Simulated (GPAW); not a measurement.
Records of electronic-structure calculations.

**C2 in line between two Al chains: relaxation, then transmission at several levels**

The cell holds 16 atoms: 14 Al and 2 C. Cell: a = 9.000 Å, b = 9.000 Å, c = 35.951 Å, α = 90.0°, β = 90.0°, γ = 90.0°. Regions: left lead, 7 atoms (7 Al); channel, 2 atoms (2 C); right lead, 7 atoms (7 Al). Vacuum lies along a and b. The structure is stacked along c, and the current runs across the ab planes.

```
method                                             : GPAW LCAO, PAW setups; Landauer transmission from Green's functions with principal layers (ASE), zero bias (and 2 further levels or steps)
program                                            : GPAW 26.7.0
settings of one run                                : DZP basis, PBE, grid spacing 0.2 Å, smearing width 0.1 eV, energies (-2, 2, 0.025) eV, broadening 0.0001 eV, 1×1×2 SCF mesh, 12 k-points along the leads, period 9.6 Å, temperature 300 K, bias (0.1, 0.2, 0.5, 1, 1.5, 2) V
cost                                               : 7 runs, 9.7 min in all on 1 thread of Arm Neoverse V1, shared host (the runs of this entry)
notes                                              : The leads kept an estimated spacing and the cell its length, so the junction may be under some tension or compression. The geometry comes from the orbital basis, which tends to overbind, and kept the symmetry of the start, so a structure of lower symmetry may lie lower. The currents use the zero-bias T(E) throughout, which holds only while the bias is small against the distance to the nearest feature.
conductance                                        : 1.62 G₀
transmission at the Fermi level, mean of the spins : 1.63
thermopower                                        : about 0 (under 1.5 μV/K)
open channels of the lead there                    : 2
```

In the dzp basis the junction conducts 1.62 G₀ at 300 K, with T = 1.63 a spin at the Fermi level; the sz basis reaches that conductance within 10 %. Relaxation moved atoms by up to 0.083 Å and took the conductance from 1.76 to 1.62 G₀, as a ratio a larger change than the step from dzp to the minimal basis.

[Logs are printed without paths, hosts, clocks, repeated set-up lines and the standing remarks that a program may print on its own settings, such as how far it seeks lower states.]

[Hosts, paths, dates, database ids (printed as entryN), source tags and the programs' standing remarks are cut or masked in the printed files.]
